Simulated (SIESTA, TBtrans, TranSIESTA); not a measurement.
# Transport through Ge chain with one H atom in line, part 2 of 2

Wanted: T(E) and the current-voltage curve of Ge chain with one H atom in line. The current runs along the third cell vector; the first and last atoms are layers of the leads.

SIESTA 5.4.2, TranSIESTA 5.4.2 and TBtrans 5.4.2; PBEsol, numerical atomic orbitals (DZP), PseudoDojo norm-conserving files converted to PSML; Green functions with half-infinite leads (the session's first sound run).

So far, transmission at the Fermi level: step 4 (transmission at zero bias) 2.83; step 6 (bias -0.3 V) 2.82; step 8 (bias -0.6 V) 2.79.

### Step 9. Self-consistent junction under bias, bias -0.9 V

This step: PBEsol, numerical atomic orbitals (DZP), PseudoDojo norm-conserving files converted to PSML; open system by non-equilibrium Green functions (TranSIESTA 5.4.2).

The bias moves on to -0.9 V from the last converged density.

Contents of DEV.fdf:

```
SystemLabel DEV
NumberOfAtoms 13
NumberOfSpecies 2
%block ChemicalSpeciesLabel
  1 32 Ge
  2 1 H
%endblock ChemicalSpeciesLabel
LatticeConstant 1.0 Ang
%block LatticeVectors
  9.000000 0.000000 0.000000
  0.000000 9.000000 0.000000
  0.000000 0.000000 28.685800
%endblock LatticeVectors
AtomicCoordinatesFormat Ang
%block AtomicCoordinatesAndAtomicSpecies
  4.500000 4.500000 1.175000 1
  4.500000 4.500000 3.525000 1
  4.500000 4.500000 5.875000 1
  4.500000 4.500000 8.225000 1
  4.500000 4.500000 10.575000 1
  4.500000 4.500000 12.925000 1
  4.500000 4.500000 14.342900 2
  4.500000 4.500000 15.760800 1
  4.500000 4.500000 18.110800 1
  4.500000 4.500000 20.460800 1
  4.500000 4.500000 22.810800 1
  4.500000 4.500000 25.160800 1
  4.500000 4.500000 27.510800 1
%endblock AtomicCoordinatesAndAtomicSpecies
XC.Functional GGA
XC.Authors PBEsol
PAO.BasisSize DZP
PAO.EnergyShift 0.01 Ry
PAO.SplitNorm 0.15
Mesh.Cutoff 250 Ry
ElectronicTemperature 300 K
Spin non-polarized
MaxSCFIterations 120
SCF.MustConverge true
SCF.DM.Tolerance 0.002
SCF.H.Tolerance 0.03 eV
TS.SCF.DM.Tolerance 0.0001
TS.SCF.H.Tolerance 3.675e-04 Ry
SCF.Mixer.Method Pulay
SCF.Mixer.Weight 0.1
SCF.Mixer.History 4
WriteMullikenPop 1
%block kgrid.MonkhorstPack
  1 0 0 0.0
  0 1 0 0.0
  0 0 6 0.0
%endblock kgrid.MonkhorstPack
%block TS.Elecs
  Left
  Right
%endblock TS.Elecs
%block TS.Elec.Left
  HS ELEC.TSHS
  chemical-potential Left
  semi-inf-direction -A3
  electrode-position 1
  bulk true
  Eta 0.0001 eV
  Out-of-core true
  tbt.Out-of-core false
%endblock TS.Elec.Left
%block TS.Elec.Right
  HS ELEC.TSHS
  chemical-potential Right
  semi-inf-direction +A3
  electrode-position end -1
  bulk true
  Eta 0.0001 eV
  Out-of-core true
  tbt.Out-of-core false
%endblock TS.Elec.Right
%block TS.ChemPots
  Left
  Right
%endblock TS.ChemPots
%block TS.ChemPot.Left
  mu V/2
  contour.eq
    begin
      C-Left
      T-Left
    end
%endblock TS.ChemPot.Left
%block TS.Contour.C-Left
  part circle
  from -50.0 eV + V/2 to -10 kT + V/2
  points 25
  method g-legendre
%endblock TS.Contour.C-Left
%block TS.Contour.T-Left
  part tail
  from prev to inf
  points 10
  method g-fermi
%endblock TS.Contour.T-Left
%block TS.ChemPot.Right
  mu -V/2
  contour.eq
    begin
      C-Right
      T-Right
    end
%endblock TS.ChemPot.Right
%block TS.Contour.C-Right
  part circle
  from -50.0 eV - V/2 to -10 kT - V/2
  points 25
  method g-legendre
%endblock TS.Contour.C-Right
%block TS.Contour.T-Right
  part tail
  from prev to inf
  points 10
  method g-fermi
%endblock TS.Contour.T-Right
TS.Elecs.Neglect.Principal true
TS.Contours.Eq.Pole 2.5 eV
%block TS.Contours.nEq
  neq
%endblock TS.Contours.nEq
%block TS.Contour.nEq.neq
  part line
  from -|V|/2 - 5 kT to |V|/2 + 5 kT
  delta 0.02 eV
  method mid-rule
%endblock TS.Contour.nEq.neq
SaveElectrostaticPotential true
DM.UseSaveDM true
SolutionMethod transiesta
TS.Voltage -0.9 eV
TS.SCF.dQ.Converge false
TS.Contours.nEq.Eta 0.005 eV
```

Run with:

```
> OMP_NUM_THREADS=1 mpirun -n 2 siesta DEV.fdf > main.scf-0.9.out
```

The job ended after 30 s (2 MPI ranks of Arm Neoverse V1, shared host; peak memory 0.69 GiB).

Electrostatic, mean over the points within 1.5 Å of the atoms' projections. The potential energy less that at 0 V, bias -0.9 V by z:

```tsv
z (Å)	potential energy less that at 0 V, bias -0.9 V (eV)
0	-0.450
1	-0.433
2	-0.417
3	-0.402
4	-0.390
5	-0.383
6	-0.383
7	-0.401
8	-0.467
9	-0.477
10	-0.184
11	-0.0894
12	-0.154
13	-0.197
14	-0.125
15	0.0176
16	0.123
17	0.0610
18	-0.0562
19	0.144
20	0.471
21	0.415
22	0.362
23	0.356
24	0.367
25	0.384
26	0.403
27	0.422
28	0.441
```

The open region is not held to a fixed charge; it ends 0.0056 electron under neutrality, which is small. Over a third of the bias falls in the electrode layers or within 2 Å of them; a longer scattering region was not tried.

### Step 10. The series together

The series side by side:

```tsv
bias (V)	excess charge of the open region (e)
-0.9	-0.00558
-0.6	0.00191
-0.3	0.00599
```

The runs together. The potential energy less that at 0 V by z:

```tsv
z (Å)	-0.9 (eV)	-0.6 (eV)	-0.3 (eV)
0	-0.450	-0.300	-0.150
1	-0.433	-0.289	-0.144
2	-0.417	-0.278	-0.139
3	-0.402	-0.268	-0.134
4	-0.390	-0.259	-0.129
5	-0.383	-0.253	-0.126
6	-0.383	-0.252	-0.126
7	-0.401	-0.265	-0.132
8	-0.467	-0.310	-0.156
9	-0.477	-0.314	-0.155
10	-0.184	-0.104	-0.0454
11	-0.0894	-0.0368	-0.0109
12	-0.154	-0.0794	-0.0327
13	-0.197	-0.106	-0.0443
14	-0.125	-0.0630	-0.0207
15	0.0176	0.0152	0.0136
16	0.123	0.0723	0.0360
17	0.0610	0.0387	0.0201
18	-0.0562	-0.0195	-0.00252
19	0.144	0.118	0.0685
20	0.471	0.322	0.165
21	0.415	0.281	0.143
22	0.362	0.246	0.126
23	0.356	0.242	0.123
24	0.367	0.248	0.126
25	0.384	0.258	0.130
26	0.403	0.270	0.136
27	0.422	0.282	0.141
28	0.441	0.294	0.147
```

### Step 11. Transmission and current under bias, bias -0.9 V

This step: PBEsol, numerical atomic orbitals (DZP), PseudoDojo norm-conserving files converted to PSML; open system by non-equilibrium Green functions (TBtrans 5.4.2).

Contents of TBT.fdf:

```
TS.Voltage -0.9 eV
%block TBT.k
  1 0 0 0.0
  0 1 0 0.0
  0 0 1 0.0
%endblock TBT.k
%block TBT.Contour.line
  from -2.0125 eV to 2.0125 eV
  delta 0.025 eV
  method mid-rule
%endblock TBT.Contour.line
TBT.T.Bulk true
TBT.DOS.Gf true
TBT.T.Eig 3
TBT.Elecs.Eta 0.0001 eV
TBT.DOS.A true
TBT.Current.Orb true
%include DEV.fdf
```

Run with:

```
> OMP_NUM_THREADS=1 mpirun -n 2 tbtrans TBT.fdf > main.tbt-0.9.out
```

Run time: 4.3 s. Hardware: 2 MPI ranks; peak memory 0.19 GiB.

One spin; bias -0.9 V. Table of transmission by energy, zero at the mean Fermi level:

```tsv
energy (eV)	transmission
-2.000	0.998
-1.900	0.999
-1.800	0.999
-1.700	0.999
-1.600	0.998
-1.500	0.997
-1.400	0.997
-1.300	0.996
-1.200	0.996
-1.100	0.995
-1.000	0.995
-0.900	0.995
-0.800	0.997
-0.700	1.50
-0.600	2.61
-0.500	2.71
-0.400	2.74
-0.325	2.75
-0.300	2.75
-0.200	2.74
-0.100	2.72
0.000	2.71
0.100	2.70
0.200	2.69
0.300	2.68
0.400	2.68
0.500	2.68
0.600	2.68
0.700	2.69
0.800	2.69
0.900	2.69
1.000	2.69
1.100	2.69
1.200	2.69
1.300	2.69
1.400	2.68
1.500	2.67
1.600	2.66
1.700	2.65
1.800	2.64
1.900	2.63
2.000	2.61
```

The current is -189 μA for both spins, so I/V is 2.71 G0. TBtrans prints one spin, half of that.

### Step 12. Side by side

The series side by side:

```tsv
bias (V)	current (A, both spins)
-0.9	-1.89e-4
-0.6	-1.30e-4
-0.3	-6.56e-5
```

The runs together. Table of transmission by energy, zero at the mean Fermi level:

```tsv
energy (eV)	-0.9	-0.6	-0.3
-2.000	0.998	1.000	1.000
-1.900	0.999	0.999	0.999
-1.800	0.999	0.999	0.999
-1.700	0.999	0.998	0.998
-1.600	0.998	0.998	0.998
-1.500	0.997	0.997	0.997
-1.400	0.997	0.997	0.997
-1.300	0.996	0.996	0.996
-1.200	0.996	0.996	0.995
-1.100	0.995	0.995	0.995
-1.000	0.995	0.995	2.07
-0.900	0.995	0.998	2.82
-0.800	0.997	2.78	2.81
-0.700	1.50	2.78	2.82
-0.600	2.61	2.79	2.83
-0.500	2.71	2.81	2.84
-0.400	2.74	2.82	2.85
-0.375	2.74	2.82	2.85
-0.350	2.75	2.82	2.85
-0.325	2.75	2.82	2.85
-0.300	2.75	2.82	2.85
-0.200	2.74	2.81	2.84
-0.100	2.72	2.80	2.83
0.000	2.71	2.79	2.82
0.100	2.70	2.77	2.81
0.200	2.69	2.76	2.80
0.300	2.68	2.75	2.78
0.400	2.68	2.74	2.77
0.500	2.68	2.73	2.76
0.600	2.68	2.72	2.74
0.700	2.69	2.72	2.73
0.800	2.69	2.71	2.72
0.900	2.69	2.70	2.71
1.000	2.69	2.70	2.70
1.100	2.69	2.69	2.69
1.200	2.69	2.68	2.68
1.300	2.69	2.67	2.67
1.400	2.68	2.66	2.65
1.500	2.67	2.65	2.64
1.600	2.66	2.64	2.63
1.700	2.65	2.63	2.62
1.800	2.64	2.62	2.61
1.900	2.63	2.61	2.60
2.000	2.61	2.60	2.59
```

### Step 13. Current against voltage

This step: PBEsol, numerical atomic orbitals (DZP), PseudoDojo norm-conserving files converted to PSML; open system by non-equilibrium Green functions (SIESTA post-processed).

The currents of all voltages are gathered, beside the estimate that a fixed zero-bias T(E) would give.

Table of current through one cell, both spins by bias:

```tsv
bias (V)	self-consistent (μA)	from the zero-bias transmission (μA)
0.000	0	0
-0.300	-65.6	-65.8
-0.600	-130	-131
-0.900	-189	-197
```

### Step 14. Results

```yaml
conductance_first_run: 2.83 G₀
current_at_minus_0p9_v_first_run: -189 μA
```

**Reading.** The junction conducts 2.83 G0 at zero bias and carries -189 μA at -0.9 V. The junction passes 94 % of what the lead's channels allow, close to ballistic. At -0.9 V the self-consistent current is 0.96 times what the zero-bias transmission gives. The geometry stands as built, unrelaxed; at zero bias the first case bears forces up to 4.8 eV/Å on atoms away from the electrode layers. The leads are evenly spaced chains of single atoms, an idealisation: real ones can dimerise or buckle, and some carry moments.

[Logs are printed without paths, hosts, clocks, repeated set-up lines and the standing remarks that a program may print on its own settings, such as how far it seeks lower states.]

[Hosts, paths, dates, database ids (printed as entryN), source tags and the programs' standing remarks are cut or masked in the printed files.]
